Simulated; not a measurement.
**Tl2OsBr6 (started from the K2PtCl6 type) (Fm-3m): Hubbard U and Hund's J by constrained RPA**

Wanted: the parameters of a Hubbard-Kanamori model for Tl2OsBr6 (started from the K2PtCl6 type) (Fm-3m).

Method: non-magnetic PBE, then constrained RPA, plane waves, PAW.

The structure was built from a prototype and need not be the compound's stable phase.

### Step 1. Starting point

The structure is cubic, space group Fm-3m (No. 225). The conventional cell has a = 10.415 Å, b = 10.415 Å, c = 10.415 Å, α = 90.00°, β = 90.00°, γ = 90.00°. Tl has 12 Br at 3.68 Å nearest. Nearest to Os lie 6 Br at 2.49 Å. Br has 1 Os at 2.49 Å nearest. Farther neighbours and most contacts between anions are not listed.

The structure was relaxed with PBE. The structure type comes from a generator and need not be one that this composition takes. The structure was generated from a model, not taken from a measurement. The runs that relaxed it are not among those shown. The program's search for lower electronic states was switched off, so nothing shows that the state found is the lowest. Spin-orbit coupling is left out unless a step names it. The default PAW set here is soft_2. Its files were made with PBE.

### Step 2. PBE bands and orbital weights

This step: DFT, PBE, plane waves, PAW.

input.yaml

```yaml
crystal:
  lattice:
    - [5.20738342, 0.0, 5.20738342]
    - [5.20738342, 5.20738342, 0.0]
    - [0.0, 5.20738342, 5.20738342]
  atoms:
    - { symbol: Tl, position: [0.25, 0.25, 0.25] }
    - { symbol: Tl, position: [0.75, 0.75, 0.75] }
    - { symbol: Os, position: [0.0, 0.0, 0.0] }
    - { symbol: Br, position: [0.239199342, 0.239199342, 0.760800658] }
    - { symbol: Br, position: [0.760800658, 0.760800658, 0.239199342] }
    - { symbol: Br, position: [0.239199342, 0.760800658, 0.239199342] }
    - { symbol: Br, position: [0.760800658, 0.239199342, 0.760800658] }
    - { symbol: Br, position: [0.760800658, 0.239199342, 0.239199342] }
    - { symbol: Br, position: [0.239199342, 0.760800658, 0.760800658] }
kpoints:
  mp_grid: { grid: [4, 4, 4] }
  band_path:
    path:
      - [[0.0, 0.0, 0.0], [0.5, 0.0, 0.5], [0.625, 0.25, 0.625]]
      - [[0.375, 0.375, 0.75], [0.0, 0.0, 0.0], [0.5, 0.5, 0.5], [0.5, 0.25, 0.75], [0.5, 0.0, 0.5]]
    npoints: 10
hamiltonian:
  xc: pbe
scf:
  occupations: { method: gaussian, width: 0.08 }
  n_extra_bands: 19
  max_iter: 150
  lower_state_search: "off"
output:
  eigenvalues: true
  forces: true
  stress: true
  fatbands: true
  write_density: true
  write_potential: true
  elf: true
  volumetric_format: npy
```

Command:

```console
> dft run input.yaml --threads 8 --pin off --max-ram 14745MiB --backend cpu --events-out ev --progress --plain --runs-dir out
```

Numbers of over 12 decimals in the logs are rounded to 6 here.

The program printed:

```text
scf.n_extra_bands = 19 over 42 filled bands (N_el = 84.0): the run solves 61 bands
Engine: dft, aarch64-unknown-linux-gnu
Pseudopotentials: kind: paw
Pseudopotential: Tl, paw, valence charge 13, recommended cutoff 420 eV (normal), Tl.paw
Pseudopotential: Os, paw, valence charge 16, recommended cutoff 420 eV (normal), Os.paw
Pseudopotential: Br, paw, valence charge 7, recommended cutoff 420 eV (normal), Br.paw
Functional definition: PBE
  parameter kappa = 0.804
  parameter beta = 0.066725
  exchange = pbe_x(kappa = kappa, mu = beta*pi^2/3)
  correlation = pbe_c(beta = beta)
Crystal: 9 atoms, lattice volume = 282.416 Å³
Basis set: ecut = 420 eV, 5577 PW (Γ), exchange–correlation on 100×100×100 points (8 copies of the dense FFT grid, shifted against one another)
Bands: 61, of which v1, the nominal top of the filled ones, is band 42 counted from 1 (41 counted from 0)
Symmetry: 48 space group operations
Space group: Fm-3m (ITA 225), of the structure as read, at distance tolerance 6.6e-5 Å
k-points: 8 of 64
Non-local potential: Tl, projectors of the file, l = 0: 2, l = 1: 2, l = 2: 2, l = 3: 1
Non-local potential: Os, projectors of the file, l = 0: 3, l = 1: 2, l = 2: 2, l = 3: 1
Non-local potential: Br, projectors of the file, l = 0: 2, l = 1: 2, l = 2: 2
PAW form: soft (Blöchl's): semilocal exchange-correlation on the pseudo side does not see the compensation charge
PAW one-centre angular grid: Tl, 590 points (default); XC on 64 Gauss nodes
PAW one-centre angular grid: Os, 590 points (default); XC on 64 Gauss nodes
PAW one-centre angular grid: Br, 110 points (default); XC on 64 Gauss nodes
Initial density: superposition of atomic densities (neutral atoms: chi_scale 0, normalization atom), corrected by the library's trained network
Initial wavefunctions: pseudopotential atomic-orbital guess
Functional: x = pbe(κ = 0.804, μ = 0.219515), c = pbe(β = 0.066725)
SCF iter   1: F=—  HF=-50976.146822 eV  |F-HF|=—  |Δ(HF+E_count)|=         —  Δρ=7.40e-4  dr2=1.74e-3  ethr=1.77e-3  ⟨swp⟩=6.2  Hψ=2115  notcnv=0  defer=70
preconditioner: auto → LDOS  [metal: Δε(μ)=0.017 eV  Ē_g=12.431 eV  σ=0.080 eV  W_gap=0.12  n_scr=58 (ndim 8)  ℏωp=19.3 eV  f_vac=0.019  D(μ)=12.68/eV (n_scr^D=112)  β→1.0]
SCF iter   2: F=—  HF=-50976.154749 eV  |F-HF|=—  |Δ(HF+E_count)|=   7.93e-3  Δρ=4.17e-4  dr2=5.39e-4  ethr=2.07e-6  ⟨swp⟩=3.0  Hψ=1196  notcnv=0  defer=74
SCF iter   3: F=—  HF=-50976.154644 eV  |F-HF|=—  |Δ(HF+E_count)|=   1.05e-4  Δρ=1.59e-4  dr2=1.20e-4  ethr=6.42e-7  ⟨swp⟩=2.8  Hψ=803  notcnv=0  defer=74
SCF iter   4: F=—  HF=-50976.154615 eV  |F-HF|=—  |Δ(HF+E_count)|=   2.91e-5  Δρ=1.03e-4  dr2=5.51e-5  ethr=1.43e-7  ⟨swp⟩=2.1  Hψ=690  notcnv=0  defer=74
SCF iter   5: F=—  HF=-50976.154546 eV  |F-HF|=—  |Δ(HF+E_count)|=   6.84e-5  Δρ=7.04e-5  dr2=3.06e-5  ethr=6.56e-8  ⟨swp⟩=2.0  Hψ=495  notcnv=0  defer=74
SCF iter   6: F=—  HF=-50976.154543 eV  |F-HF|=—  |Δ(HF+E_count)|=   2.72e-6  Δρ=4.32e-5  dr2=1.65e-5  ethr=3.64e-8  ⟨swp⟩=1.0  Hψ=412  notcnv=0  defer=74
SCF iter   7: F=—  HF=-50976.154542 eV  |F-HF|=—  |Δ(HF+E_count)|=   1.60e-6  Δρ=2.28e-5  dr2=3.43e-6  ethr=1.97e-8  ⟨swp⟩=1.0  Hψ=412  notcnv=0  defer=74
SCF iter   8: F=—  HF=-50976.154541 eV  |F-HF|=—  |Δ(HF+E_count)|=   3.76e-7  Δρ=5.89e-6  dr2=1.70e-7  ethr=4.09e-9  ⟨swp⟩=2.1  Hψ=610  notcnv=0  defer=74
SCF iter   9: F=-50976.154541 eV  HF=-50976.154541 eV  |F-HF|=9.68e-10  |Δ(HF+E_count)|=   1.91e-8  Δρ=1.19e-6  dr2=4.26e-9  ethr=1.19e-10  ⟨swp⟩=18.8  Hψ=4232  notcnv=0
SCF 1 converged in 9 iterations: F = -50976.154541 eV  dr2 = 4.26e-9
  greatest PAW one-centre occupation: 1.000 electrons in one spin orbital (limit 2), on the Os atom at site 2 (counted from 0), in its partial waves of l = 0
NSCF: frozen V_eff on 62 k-points
SCF converged after 9 iterations
Free energy (F): -50976.154541 eV
Harris-Foulkes:  -50976.154541 eV  (|F-HF|=9.68e-10)
Internal energy: -50976.113883 eV  (E = F + TS)
E sigma→0 (E₀):  -50976.134212 eV
Entropy (-TS):   -0.040658 eV (-4.518 meV/atom)
Fermi energy:    4.808535 eV
--- Per-component energies (eV) ---
  E_band       = -546.800646
  E_kinetic    = 2020.686328
  E_local      = -6120.865007  (includes V_loc(G=0)·N_el)
  E_nonlocal   = 1054.951985
  E_hartree    = 2249.215373
  E_xc         = -2309.977233
  E_vxc        = -1182.041630  (∫ρ·V_xc dr)
  E_paw        = -42816.118992  (= ΣΔE_a)
  E_vpaw       = -817.965859  (= ΣTr[D̂ρ^β])
  E_aug_tail   = 0.000022  (compensation charges beyond the density's cutoff)
  E_ewald      = -5054.006359
  E_smearing   = -0.040658  (= −TS)
  E_closure    = 0.000000  (closes the sum)
  Σ components = -50976.154541   (vs F -50976.154541, Δ=0.00e0)
--- Forces (eV/Å), atoms counted from 1 ---
  atom   1  Tl     0.00000000     0.00000000     0.00000000
  atom   2  Tl    -0.00000000     0.00000000     0.00000000
  atom   3  Os    -0.00000000     0.00000000     0.00000000
  atom   4  Br    -0.00163788     0.00000000    -0.00000000
  atom   5  Br     0.00163788    -0.00000000     0.00000000
  atom   6  Br     0.00000000    -0.00000000    -0.00163788
  atom   7  Br     0.00000000    -0.00000000     0.00163788
  atom   8  Br    -0.00000000    -0.00163788     0.00000000
  atom   9  Br     0.00000000     0.00163788    -0.00000000
  max |Σ_I F_I| component: 1.80e-17 eV/Å
--- Stress (GPa, compression-positive) ---
        0.003079      -0.000000      -0.000000
       -0.000000       0.003079      -0.000000
       -0.000000      -0.000000       0.003079
  P = ⅓ Tr σ = 0.0031 GPa (0.031 kbar)
--- Band table (eV; the first three rows and the last of 8) ---
  k-point 0: bands = [... 38 lower, 3.8969, 3.8969, 4.2276, 4.2276, 4.2276, 7.7639, 7.7639, 9.0753, ... 15 higher]
  k-point 1: bands = [... 38 lower, 3.6753, 3.7638, 4.4517, 4.4517, 4.5167, 7.5515, 7.5515, 8.5744, ... 15 higher]
  k-point 2: bands = [... 38 lower, 3.4305, 3.5643, 4.6068, 4.6068, 4.8097, 7.3866, 7.3866, 7.7964, ... 15 higher]
  k-point 7: bands = [... 38 lower, 3.5309, 3.5309, 4.8510, 4.8510, 4.9666, 6.8750, 7.4747, 7.9092, ... 15 higher]
```

Elapsed: 8.2 s, on 8 threads of Arm Neoverse V2, shared host; peak memory 1.2 GiB; 63 s of CPU time.

Reading the cycles: dr2 is the Hartree energy of the density residual (eV), the measure of convergence; HF is the Harris–Foulkes estimate of the energy, which meets the free energy F at convergence.

This step gave:

```yaml
pressure: 0.003079 GPa
```

The electronic bands at the labelled points (eV, zero at the Fermi level):

| point | band 39 | band 40 | band 41 | band 42 | band 43 | band 44 | band 45 | band 46 |
| --- | --- | --- | --- | --- | --- | --- | --- | --- |
| Γ | -0.91 | -0.91 | -0.58 | -0.58 | -0.58 | 2.96 | 2.96 | 4.27 |
| halfway | -1.32 | -0.91 | -0.42 | -0.16 | -0.16 | 2.32 | 2.95 | 3.51 |
| X | -1.38 | -0.91 | -0.14 | 0.16 | 0.16 | 1.73 | 2.56 | 2.94 |
| halfway | -1.42 | -0.96 | -0.11 | 0.14 | 0.16 | 1.81 | 2.65 | 2.88 |
| U | -1.45 | -1.09 | -0.08 | 0.08 | 0.16 | 2.01 | 2.75 | 2.91 |
| jump to K | -1.45 | -1.09 | -0.08 | 0.08 | 0.16 | 2.01 | 2.75 | 2.91 |
| halfway | -1.22 | -1.08 | -0.28 | -0.24 | -0.19 | 2.61 | 2.69 | 3.59 |
| Γ | -0.91 | -0.91 | -0.58 | -0.58 | -0.58 | 2.96 | 2.96 | 4.27 |
| halfway | -1.13 | -1.04 | -0.36 | -0.36 | -0.29 | 2.74 | 2.74 | 3.77 |
| L | -1.38 | -1.24 | -0.20 | -0.20 | 0.00 | 2.58 | 2.58 | 2.99 |
| halfway | -1.33 | -1.27 | -0.09 | -0.06 | 0.09 | 2.30 | 2.63 | 3.10 |
| W | -1.28 | -1.28 | 0.04 | 0.04 | 0.16 | 2.07 | 2.67 | 3.10 |
| halfway | -1.45 | -1.01 | -0.08 | 0.13 | 0.16 | 1.88 | 2.74 | 2.83 |
| X | -1.38 | -0.91 | -0.14 | 0.16 | 0.16 | 1.73 | 2.56 | 2.94 |

Of the projections kept (Os 5d, Br 4p), the largest for each band there; the rest of the weight can lie on other orbitals:

| point | band 39 | band 40 | band 41 | band 42 | band 43 | band 44 | band 45 | band 46 |
| --- | --- | --- | --- | --- | --- | --- | --- | --- |
| Γ | Br 4p 1.00 | Br 4p 1.00 | Os 5d 0.73 | Os 5d 0.73 | Os 5d 0.73 | Br 4p 0.49 | Br 4p 0.49 | Br 4p 0.18 |
| X | Br 4p 0.77 | Br 4p 1.00 | Os 5d 0.59 | Os 5d 0.60 | Os 5d 0.60 | Os 5d 0.50 | Br 4p 0.05 | Br 4p 0.49 |
| U | Br 4p 0.99 | Br 4p 0.99 | Os 5d 0.59 | Os 5d 0.61 | Os 5d 0.59 | Os 5d 0.49 | Os 5d 0.47 | Br 4p 0.07 |
| K | Br 4p 0.99 | Br 4p 0.99 | Os 5d 0.59 | Os 5d 0.61 | Os 5d 0.59 | Os 5d 0.49 | Os 5d 0.47 | Br 4p 0.07 |
| Γ | Br 4p 1.00 | Br 4p 1.00 | Os 5d 0.73 | Os 5d 0.73 | Os 5d 0.73 | Br 4p 0.49 | Br 4p 0.49 | Br 4p 0.18 |
| L | Br 4p 0.98 | Br 4p 1.00 | Os 5d 0.65 | Os 5d 0.65 | Os 5d 0.56 | Os 5d 0.48 | Os 5d 0.48 | Br 4p 0.03 |

ELF in the ac plane of the conventional cell at fractional y = 0.000, with atoms of Os and Br within 0.2 Å of it. It is the smooth field of the valence electrons, not physical close to the nuclei.

Ten even steps from '0' (0.00) to '9' (0.88), each cell a mean:
```
67448722697300000158831586366
44336889995100000037998974244
44312589851013332014798741234
88631134310268887410244201578
37972000003799789851000015885
04995100015995128972000037971
37984000014894018972000027994
99851011101588678730011003799
76410256521256776311466410256
21003799974223333225899851001
00026996787336665358867984100
00037940168447565368301785100
00037962278447675368413885100
00015999986334443247889973000
33102589852134443224789730023
87620134311368887511244201478
79973000002797358851000015898
15995100015994018972000037982
05984000014897359972000027971
68851001101589999730011003787
76421256520146765201466411367
33224799973001210015899852233
66337876896200000048986785356
56348610497300000168710386356
```
Columns run along a (10.4 Å), rows up along c (10.4 Å), edges of the conventional cell, whose origin can differ from the input's. Atoms in or near the plane, at fractional coordinates: Os at (0.00, 0.00), Os at (0.50, 0.50), Br at (0.24, 0.00), Br at (0.74, 0.50), Br at (0.26, 0.50), Br at (0.76, 0.00), Br at (0.00, 0.24), Br at (0.50, 0.74), Br at (0.00, 0.76), Br at (0.50, 0.26).

Electrostatic potential energy in the ac plane of the conventional cell at fractional y = 0.000, with atoms of Os and Br within 0.2 Å of it. With pseudopotentials it is smooth inside the atoms' cores, unlike the true potential.

Ten even steps from '0' (-71 eV) to '9' (10 eV), each cell a mean:
```
13688300279999999998400168742
46899755799999999999854689875
88999999999999999999999999998
68999999999999899999999999987
13799999999986447999999999851
01699999999961004899999999830
02799999999961003899999999851
68999999999985337999999999987
99999999999998889999999999999
99999998899998778999888999999
99999842368974336897423699999
99999610037852114785000389999
99999720048863124786100489999
99999974579986457898645899999
99999999999998889999999999999
89999999999998678999999999999
46899999999973115999999999974
01699999999960003899999999830
01699999999972015899999999830
35899999999998678999999999973
88999999999999999999999999998
78999988999999999999988899987
34798622589999999999632489853
12587200169999999998300058731
```
Columns run along a (10.4 Å; values clipped at the 3rd and 97th percentile), rows up along c (10.4 Å), edges of the conventional cell, whose origin can differ from the input's. Atoms in or near the plane, at fractional coordinates: Os at (0.00, 0.00), Os at (0.50, 0.50), Br at (0.24, 0.00), Br at (0.74, 0.50), Br at (0.26, 0.50), Br at (0.76, 0.00), Br at (0.00, 0.24), Br at (0.50, 0.74), Br at (0.00, 0.76), Br at (0.50, 0.26).

(Continued in part 2 of 2.)

[Paths, hosts, dates, memory and timing lines, banners, echoed tables and standing remarks are left out of the program output.]

[Logs are printed without paths, hosts, clocks, repeated set-up lines and the standing remarks that a program may print on its own settings, such as how far it seeks lower states.]

[Runs of the session that timed out or met a known fault of the program may be left out.]

[Hosts, paths, dates, database ids (printed as entryN), source tags and the programs' standing remarks are cut or masked in the printed files.]
